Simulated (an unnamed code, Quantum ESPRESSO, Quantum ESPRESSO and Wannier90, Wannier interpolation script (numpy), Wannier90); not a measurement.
# 1T MoSe2 monolayer: intrinsic spin Hall effect

Wanted: a Wannier model of 1T MoSe2 monolayer with spin–orbit coupling and its spin Hall conductivity.

Method: PBE, plane waves, spinors with spin–orbit coupling; Wannier interpolation, in Quantum ESPRESSO and Wannier90.

## 1. The starting structure

The cell holds 3 atoms: 1 Mo and 2 Se. Cell: a = 3.759 Å, b = 3.759 Å, c = 16.160 Å, α = 90.0°, β = 90.0°, γ = 120.0°. own sheet built from covalent radii, 13 A of vacuum; start for a relaxation. Vacuum lies along c.

 

## 2. Coarse relaxation

The built sheet is only a guess, so atoms and in-plane cell are relaxed first, cheaply: no spin–orbit coupling and a coarse mesh. The height of the cell is held.

The input, input.yaml:

```yaml
crystal:
  lattice:
    - [3.75928, 0.0, 0.0]
    - [-1.87964, 3.255632, 0.0]
    - [0.0, 0.0, 16.16]
  atoms:
    - { symbol: Mo, position: [0.0, 0.0, 0.5] }
    - { symbol: Se, position: [0.33333333, 0.66666667, 0.59783434] }
    - { symbol: Se, position: [0.66666667, 0.33333333, 0.40216566] }
kpoints:
  mp_grid: { grid: [5, 5, 1] }
scf:
  occupations: { method: fermi_dirac, width: 0.05 }
  max_iter: 100
hamiltonian:
  xc: pbe
relax:
  adjacent_minimum: "off"
  f_tol: 0.05
  max_steps: 40
  cell: { fix: [c, alpha, beta] }
```

Run with:

```bash
> dft run input.yaml --threads 4 --pin off --max-ram 10240MiB --backend cpu --events-out ev --progress --plain --runs-dir out
```

Numbers of over 12 decimals in the logs are rounded to 6 here.

Output:

```text
Engine: dft, x86_64-unknown-linux-gnu
Pseudopotentials: kind: paw
Pseudopotential: Mo, paw, valence charge 14, recommended cutoff 420 eV (normal), Mo.paw
Pseudopotential: Se, paw, valence charge 16, recommended cutoff 420 eV (normal), Se.paw
Functional definition: PBE
  parameter kappa = 0.804
  parameter beta = 0.066725
  exchange = pbe_x(kappa = kappa, mu = beta*pi^2/3)
[...]
F+E_penalty+E_count = -15895.51957661 eV   max|allowed force component| = 1.303e-2 eV/Å   (the final SCF, on the basis selected at the relaxed cell)
  cell:  # Å, volume = 152.0261 Å³
    - [3.295893, 0, 0]
    - [-1.647946, 2.854327, 0]
    - [0, 0, 16.16]
  atoms:
    - { symbol: Mo, position: [0, 0, 0.5] }
    - { symbol: Se, position: [0.333333, 0.666667, 0.605737] }
    - { symbol: Se, position: [0.666667, 0.333333, 0.394263] }
[key lines of the parts left out:]
SCF converged after 7 iterations
Free energy (F): -15895.519577 eV
Fermi energy:    2.200542 eV
P = ⅓ Tr σ = 0.0296 GPa (0.296 kbar)
```

Elapsed: 16 s, on 4 threads of Intel Xeon at 2.70GHz, shared host; peak memory 0.51 GiB.

The steps of the relaxation:

| step | energy less that of the first step (eV) | largest force component (eV/Å) | pressure (GPa) | volume (Å³) |
| --- | --- | --- | --- | --- |
| 1 | 0.0000 | 1.0345 | -4.56 | 197.78 |
| 2 | -0.3402 | 1.5236 | 1.31 | 178.98 |
| 3 | -0.7433 | 0.1681 | -0.97 | 164.93 |
| 4 | -0.8201 | 0.2339 | 0.12 | 147.79 |
| 5 | -0.8355 | 0.0325 | -0.22 | 153.14 |
| 6 | -0.8364 | 0.0123 | 0.03 | 152.03 |
| 7* | -0.8349 | 0.0130 | 0.03 | 152.03 |

Relaxation steps marked * repeat the geometry before them on a plane-wave basis chosen anew for their cell, so energy and pressure can jump there.

Forces are held to the 12 operations that the run works with; a distortion that breaks them can't arise in this run.

| cell as run | before | after | change |
| --- | --- | --- | --- |
| a (Å) | 3.759 | 3.296 | -12.3 % |
| b (Å) | 3.759 | 3.296 | -12.3 % |

The atoms that moved most (Å, along periodic axes as changes of fractional coordinates times the final cell, across vacuum about the mean position):

| atom | dx | dy | dz | length |
| --- | --- | --- | --- | --- |
| Se2 | 0.000 | 0.000 | 0.128 | 0.128 |
| Se3 | 0.000 | 0.000 | -0.128 | 0.128 |

The relaxed structure:

```xyz
3
Lattice="3.2959 0.0000 0.0000 -1.6479 2.8543 0.0000 0.0000 0.0000 16.1600" Properties=species:S:1:pos:R:3
Mo    0.0000    0.0000    8.0800
Se    0.0000    1.9029    9.7887
Se    1.6479    0.9514    6.3713
```

## 3. Relaxation

A finer mesh and a tighter force limit finish the relaxation; a new start also renews the basis for the changed cell.

The input, input.yaml:

```yaml
crystal:
  lattice:
    - [3.2958927059, 0.0, 0.0]
    - [-1.647946353, 2.8543268115, 0.0]
    - [0.0, 0.0, 16.16]
  atoms:
    - { symbol: Mo, position: [0.0, 0.0, 0.5] }
    - { symbol: Se, position: [0.3333333333, 0.6666666667, 0.6057366859] }
    - { symbol: Se, position: [0.6666666667, 0.3333333333, 0.3942633141] }
kpoints:
  mp_grid: { grid: [8, 8, 1] }
scf:
  occupations: { method: fermi_dirac, width: 0.05 }
  max_iter: 100
hamiltonian:
  xc: pbe
relax:
  adjacent_minimum: "off"
  f_tol: 0.01
  max_steps: 60
  cell: { fix: [c, alpha, beta] }
```

Output:

```text
[...]
Crystal: 3 atoms, lattice volume = 152.026 Å³
Basis set: ecut = 420 eV, 3007 PW (Γ), exchange–correlation on 48×48×240 points (8 copies of the dense FFT grid, shifted against one another)
Bands: 28, of which v1, the nominal top of the filled ones, is band 23 counted from 1 (22 counted from 0)
Symmetry: 12 space group operations
[...]
k-points: 10 of 64
[...]
-0.000000       0.000000      -0.001822
  P = ⅓ Tr σ = -0.0038 GPa (-0.038 kbar)
--- Relaxed structure (3 steps of the walk, 3 accepted, 1 SCFs on fresh bases) ---
[...]
cell:  # Å, volume = 151.0706 Å³
    - [3.285519, 2.877676958298933e-11, 0]
    - [-1.642760, 2.845343, 0]
    - [0, 0, 16.16]
  atoms:
    - { symbol: Mo, position: [0, 0, 0.500000] }
    - { symbol: Se, position: [0.333333, 0.666667, 0.606487] }
    - { symbol: Se, position: [0.666667, 0.333333, 0.393513] }
[key lines of the parts left out:]
SCF converged after 5 iterations
Free energy (F): -15895.507321 eV
Fermi energy:    2.413682 eV
```

It took 5.6 s on 4 threads; peak memory 0.5 GiB.

The steps of the relaxation:

| step | energy less that of the first step (eV) | largest force component (eV/Å) | pressure (GPa) | volume (Å³) |
| --- | --- | --- | --- | --- |
| 1 | 0.0000 | 0.0899 | 0.10 | 152.03 |
| 2 | -0.0006 | 0.0830 | -0.17 | 150.81 |
| 3 | -0.0012 | 0.0006 | 0.00 | 151.07 |
| 4* | -0.0011 | 0.0005 | 0.00 | 151.07 |

Relaxation steps marked * repeat the geometry before them on a plane-wave basis chosen anew for their cell, so energy and pressure can jump there.

Forces are held to the 12 operations that the run works with; a distortion that breaks them can't arise in this run.

| cell as run | before | after | change |
| --- | --- | --- | --- |
| a (Å) | 3.296 | 3.286 | -0.3 % |
| b (Å) | 3.296 | 3.286 | -0.3 % |

The atoms that moved most (Å, along periodic axes as changes of fractional coordinates times the final cell, across vacuum about the mean position):

| atom | dx | dy | dz | length |
| --- | --- | --- | --- | --- |
| Se2 | 0.000 | 0.000 | 0.012 | 0.012 |
| Se3 | 0.000 | 0.000 | -0.012 | 0.012 |

The relaxed structure:

```cif
data_structure
_symmetry_space_group_name_H-M 'P 1'
_symmetry_Int_Tables_number 1
_cell_length_a 3.2855
_cell_length_b 3.2855
_cell_length_c 16.1600
_cell_angle_alpha 90.000
_cell_angle_beta 90.000
_cell_angle_gamma 120.000
_cell_volume 151.07
loop_
_atom_site_label
_atom_site_type_symbol
_atom_site_fract_x
_atom_site_fract_y
_atom_site_fract_z
_atom_site_occupancy
Mo1 Mo 0.00000 0.00000 0.50000 1
Se2 Se 0.33333 0.66667 0.60649 1
Se3 Se 0.66667 0.33333 0.39351 1
```

The relaxations use PAW potentials, the runs below norm-conserving ones.

## 4. The state with spin–orbit coupling

Without spin–orbit coupling the spin Hall conductivity of a non-magnetic crystal vanishes, so the run uses two-component states. It also sets the energy scale for the windows of the Wannier step.

The input, scf.in:

```
&control
  calculation = 'scf', prefix = 'w', outdir = './tmp', pseudo_dir = './pseudo'
/
&system
  ibrav = 0, nat = 3, ntyp = 2
  ecutwfc = 58
  occupations = 'smearing', smearing = 'fd', degauss = 0.003675
  nbnd = 59
  noncolin = .true., lspinorb = .true.
/
&electrons
  conv_thr = 1e-09, mixing_beta = 0.1, mixing_mode = 'plain', electron_maxstep = 100
/
CELL_PARAMETERS angstrom
 3.28551919 0.00000000 -0.00000000
 -1.64275960 2.84534308 0.00000000
 -0.00000000 0.00000000 16.16000000
ATOMIC_SPECIES
 Mo 1.0 Mo.upf
 Se 1.0 Se.upf
ATOMIC_POSITIONS crystal
 Mo -0.00000000 -0.00000000 0.50000000
 Se 0.33333333 0.66666667 0.60648656
 Se 0.66666667 0.33333333 0.39351344
K_POINTS automatic
 7 7 1 0 0 0
```

Run with:

```bash
> OMP_NUM_THREADS=1 mpirun -n 4 pw.x -nk 4 -in scf.in > scf.out
```

Output:

```text
[excerpt: banner, timings and solver notes left out]
Program PWSCF v.7.5 starts
     bravais-lattice index     =            0
     lattice parameter (alat)  =       6.2087  a.u.
     unit-cell volume          =    1019.4751 (a.u.)^3
     number of atoms/cell      =            3
     number of atomic types    =            2
     number of electrons       =        46.00
     number of Kohn-Sham states=           59
     kinetic-energy cutoff     =      58.0000  Ry
     charge density cutoff     =     232.0000  Ry
     scf convergence threshold =      1.0E-09
     mixing beta               =       0.1000
     number of iterations used =            8  plain     mixing
     Exchange-correlation= PBE
                           (   1   4   3   4   0   0   0)
     Non magnetic calculation with spin-orbit
     celldm(1)=   6.208731  celldm(2)=   0.000000  celldm(3)=   0.000000
     celldm(4)=   0.000000  celldm(5)=   0.000000  celldm(6)=   0.000000
     crystal axes: (cart. coord. in units of alat)
               a(1) = (   1.000000   0.000000  -0.000000 )
               a(2) = (  -0.500000   0.866025   0.000000 )
               a(3) = (  -0.000000   0.000000   4.918553 )
     reciprocal axes: (cart. coord. in units 2 pi/alat)
               b(1) = (  1.000000  0.577350  0.000000 )
               b(2) = ( -0.000000  1.154701 -0.000000 )
               b(3) = (  0.000000  0.000000  0.203312 )
     PseudoPot. # 1 for Mo read from file:
     ./pseudo/Mo.upf
     Pseudo is Norm-conserving + core correction, Zval = 14.0
     Generated using ONCVPSP code by D. R. Hamann
     PseudoPot. # 2 for Se read from file:
     ./pseudo/Se.upf
     Pseudo is Norm-conserving + core correction, Zval = 16.0
     Generated using ONCVPSP code by D. R. Hamann
     atomic species   valence    mass     pseudopotential
     Mo               14.00     1.00000     Mo( 1.00)
     Se               16.00     1.00000     Se( 1.00)
     12 Sym. Ops., with inversion, found
   Cartesian axes
     site n.     atom                  positions (alat units)
         1        Mo     tau(   1) = (   0.0000000   0.0000000   2.4592765  )
         2        Se     tau(   2) = (  -0.0000000   0.5773503   2.9830362  )
         3        Se     tau(   3) = (   0.5000000   0.2886751   1.9355167  )
     number of k points=     8  Fermi-Dirac smearing, width (Ry)=  0.0037
                       cart. coord. in units 2pi/alat
        k(    1) = (   0.0000000   0.0000000   0.0000000), wk =   0.0204082
[... cut ...]
    -2.9462  -2.9462  -2.5661  -2.5661  -1.4917  -1.4917  -1.2046  -1.2046
    -0.4272  -0.4272   0.0134   0.0134   1.9784   1.9784   2.8896   2.8896
     3.9685   3.9685   4.6449   4.6449   5.9487   5.9487   8.7779   8.7779
     8.9013   8.9013   9.2060
          k = 0.1429 0.5774 0.0000 (  7558 PWs)   bands (ev):
   -58.9958 -58.9958 -46.3828 -46.3828 -46.3771 -46.3771 -46.3301 -46.3301
   -46.3285 -46.3285 -45.5004 -45.5004 -45.4927 -45.4927 -45.4608 -45.4608
   -45.4585 -45.4585 -45.4275 -45.4275 -45.4248 -45.4248 -34.8346 -34.8346
   -32.4133 -32.4133 -32.2898 -32.2898 -10.5975 -10.5975 -10.2297 -10.2297
    -3.7670  -3.7670  -2.6338  -2.6338  -1.7183  -1.7183  -1.1722  -1.1722
    -0.5886  -0.5886  -0.1233  -0.1233   1.8628   1.8628   3.5264   3.5264
     3.9496   3.9496   4.9528   4.9528   6.1937   6.1937   8.1184   8.1184
     8.6160   8.6160  10.4736
          k = 0.2857 0.4949 0.0000 (  7560 PWs)   bands (ev):
   -58.9948 -58.9948 -46.3789 -46.3789 -46.3761 -46.3761 -46.3341 -46.3341
   -46.3310 -46.3310 -45.4945 -45.4945 -45.4898 -45.4898 -45.4640 -45.4640
   -45.4610 -45.4610 -45.4320 -45.4320 -45.4280 -45.4280 -34.8369 -34.8369
   -32.4057 -32.4057 -32.3068 -32.3068 -10.3984 -10.3984 -10.3016 -10.3016
    -3.1119  -3.1119  -2.6288  -2.6288  -1.9283  -1.9283  -1.4726  -1.4726
    -0.9725  -0.9725  -0.7339  -0.7339   2.6531   2.6531   2.8429   2.8429
     3.8112   3.8112   4.7946   4.7946   5.9994   5.9994   8.7298   8.7298
     9.5958   9.5958   9.7730
     the Fermi energy is     2.7078 ev
!    total energy              =    -625.15808131 Ry
     estimated scf accuracy    <          2.2E-10 Ry
     smearing contrib. (-TS)   =      -0.00136103 Ry
     internal energy E=F+TS    =    -625.15672028 Ry
     The total energy is F=E-TS. E is the sum of the following terms:
     one-electron contribution =   -2118.41984779 Ry
     hartree contribution      =    1056.49900557 Ry
     xc contribution           =    -117.26400623 Ry
     ewald contribution        =     554.02812818 Ry
     convergence has been achieved in  17 iterations
     XML data file, charge density, pseudopotentials, collected wavefunctions
     Called by init_run:
     Called by electrons:
     Called by c_bands:
     Called by *egterg:
     Called by h_psi:
     General routines
     Parallel routines
=------------------------------------------------------------------------------=
   JOB DONE.
=------------------------------------------------------------------------------=
=------------------------------------------------------------------------------=
   JOB DONE.
=------------------------------------------------------------------------------=
```

Numbers from this step:

```yaml
fermi_energy: 2.708 eV
```

The run, held to time reversal, converged; its Fermi energy lies at 2.71 eV on this program's zero.

## 5. States along a path

A path that lies mostly off the mesh serves as the test of the interpolation.

The input, bands.in:

```
&control
  calculation = 'bands', prefix = 'w', outdir = './tmp', pseudo_dir = './pseudo', verbosity = 'low'
/
&system
  ibrav = 0, nat = 3, ntyp = 2
  ecutwfc = 58
  occupations = 'smearing', smearing = 'fd', degauss = 0.003675
  nbnd = 59
  noncolin = .true., lspinorb = .true.
/
&electrons
  conv_thr = 1e-09, mixing_beta = 0.1, mixing_mode = 'plain', electron_maxstep = 100, diago_full_acc = .true.
/
CELL_PARAMETERS angstrom
 3.28551919 0.00000000 -0.00000000
 -1.64275960 2.84534308 0.00000000
 -0.00000000 0.00000000 16.16000000
ATOMIC_SPECIES
 Mo 1.0 Mo.upf
 Se 1.0 Se.upf
ATOMIC_POSITIONS crystal
 Mo -0.00000000 -0.00000000 0.50000000
 Se 0.33333333 0.66666667 0.60648656
 Se 0.66666667 0.33333333 0.39351344
K_POINTS crystal_b
4
 0.00000000 0.00000000 0.00000000 10
 0.50000000 0.00000000 -0.00000000 10
 0.33333333 0.33333333 -0.00000000 10
 0.00000000 0.00000000 0.00000000 10
```

Run with:

```bash
> OMP_NUM_THREADS=1 mpirun -n 4 pw.x -nk 4 -in bands.in > bands.out
```

Output:

```text
[excerpt: banner, timings and solver notes left out]
[banner, memory and clock lines left out]
     bravais-lattice index     =            0
     lattice parameter (alat)  =       6.2087  a.u.
     unit-cell volume          =    1019.4751 (a.u.)^3
     number of atoms/cell      =            3
     number of atomic types    =            2
     number of electrons       =        46.00
     number of Kohn-Sham states=           59
     kinetic-energy cutoff     =      58.0000  Ry
     charge density cutoff     =     232.0000  Ry
     Exchange-correlation= PBE
[...]
-46.3296 -46.3296 -45.5221 -45.5221 -45.5051 -45.5051 -45.4728 -45.4728
   -45.4607 -45.4607 -45.4436 -45.4436 -45.4307 -45.4307 -34.7553 -34.7553
   -32.2941 -32.2941 -32.2126 -32.2126 -12.3322 -12.3322 -11.5073 -11.5073
    -3.5068  -3.5068  -0.4965  -0.4965  -0.4557  -0.4557  -0.3963  -0.3963
     1.3569   1.3569   1.8480   1.8480   1.8515   1.8515   2.9191   2.9191
     3.2799   3.2799   5.7055   5.7055   5.9545   5.9545   6.4134   6.4134
     6.9457   6.9457   7.8347
     XML data file, pseudopotentials, collected wavefunctions
```

## 6. Non-self-consistent run

This interface needs every point of a uniform mesh, without symmetry, and many empty states for the outer window.

The input, nscf.in:

```
&control
  calculation = 'nscf', prefix = 'w', outdir = './tmp', pseudo_dir = './pseudo', verbosity = 'low'
/
&system
  ibrav = 0, nat = 3, ntyp = 2
  ecutwfc = 58
  occupations = 'smearing', smearing = 'fd', degauss = 0.003675
  nbnd = 122
  noncolin = .true., lspinorb = .true.
  nosym = .true., noinv = .true.
/
&electrons
  conv_thr = 1e-09, mixing_beta = 0.1, mixing_mode = 'plain', electron_maxstep = 100, diago_full_acc = .true.
/
CELL_PARAMETERS angstrom
 3.28551919 0.00000000 -0.00000000
 -1.64275960 2.84534308 0.00000000
 -0.00000000 0.00000000 16.16000000
ATOMIC_SPECIES
 Mo 1.0 Mo.upf
 Se 1.0 Se.upf
ATOMIC_POSITIONS crystal
 Mo -0.00000000 -0.00000000 0.50000000
 Se 0.33333333 0.66666667 0.60648656
 Se 0.66666667 0.33333333 0.39351344
K_POINTS crystal
25
 0.0000000000 0.0000000000 0.0000000000 0.04000000
 0.0000000000 0.2000000000 0.0000000000 0.04000000
 0.0000000000 0.4000000000 0.0000000000 0.04000000
 ... (the rest of the uniform mesh)
```

Run with:

```bash
> OMP_NUM_THREADS=1 mpirun -n 4 pw.x -nk 4 -in nscf.in > nscf.out
```

Output:

```text
[excerpt: banner, timings and solver notes left out]
[banner, memory and clock lines left out]
     bravais-lattice index     =            0
     lattice parameter (alat)  =       6.2087  a.u.
     unit-cell volume          =    1019.4751 (a.u.)^3
     number of atoms/cell      =            3
     number of atomic types    =            2
     number of electrons       =        46.00
     number of Kohn-Sham states=          122
     kinetic-energy cutoff     =      58.0000  Ry
     charge density cutoff     =     232.0000  Ry
[...]
17.4506  17.4506  17.6145  17.6145  17.8945  17.8945  18.2985  18.2985
    19.4549  19.4549  20.0843  20.0843  20.2903  20.2903  20.5964  20.5964
    21.3866  21.3866  21.8885  21.8885  22.0427  22.0427  22.9135  22.9135
    22.9316  22.9316  23.2643  23.2643  23.3482  23.3482  24.4894  24.4894
    24.6077  24.6077
     the Fermi energy is     2.3919 ev
     (compare with:     2.7078 eV, computed in scf)
     XML data file, pseudopotentials, collected wavefunctions
```

## 7. The interface to Wannier90

Overlaps between neighbouring points give spreads and the position operator; the spin matrices serve the spin current.

The input, pw2wan.in:

```
&inputpp
  outdir = './tmp', prefix = 'w', seedname = 'w'
  write_mmn = .true., write_amn = .true., write_spn = .true., spn_formatted = .true.
/
```

Run with:

```bash
> OMP_NUM_THREADS=1 mpirun -n 4 pw2wannier90.x -in pw2wan.in > pw2wannier90.out
```

Output:

```text
[excerpt: banner, timings and solver notes left out]
[banner, memory and clock lines left out]
     Reading nscf_save data
     ./tmp/w.save/
     IMPORTANT: XC functional enforced from input :
     Exchange-correlation= PBE
                           (   1   4   3   4   0   0   0)
     Any further DFT definition will be discarded
     Please, verify this is what you really want
     Reading collected, re-writing distributed wavefunctions
      Spin CASE ( non-collinear )
  Wannier mode is: standalone
  -----------------
  *** Reading nnkp
  -----------------
[...]
0.000000    0.000000    2.459276  2  1  1    1.000000
[... cut ...]
  *** Compute  A projections
  Number of local k points =       25
  AMN calculated
  ---------------
  *** Compute  M
  ---------------
  Number of local k points =       25
  MMN calculated
  ------------------
  *** Compute  Spin
  ------------------
  Number of local k points =       25
  SPIN calculated
  *** Orbital terms are not computed
  *** SHC terms are not computed
  ----------------
  *** Write bands
  ----------------
  *** Plot info is not printed
  *** Parity info is not printed
  ------------
  *** Stop pp
  ------------
     Internal routines:
     Internal routines:
```

(Part 1 of 3 ends here.)

[Logs and program files are shortened in this print: banners, set-up blocks, solver, clock and traceback lines can be left out without a mark of their own.]

[Logs are printed without paths, hosts, clocks, repeated set-up lines and the standing remarks that a program may print on its own settings, such as how far it seeks lower states.]

[Hosts, paths, dates, database ids (printed as entryN), source tags and the programs' standing remarks are cut or masked in the printed files.]

[Where a cell is said to come from a database of computed structures, the database is the Materials Project.]

[Lattice constants of own cells that a recipe calls measured were typed without a cited source.]
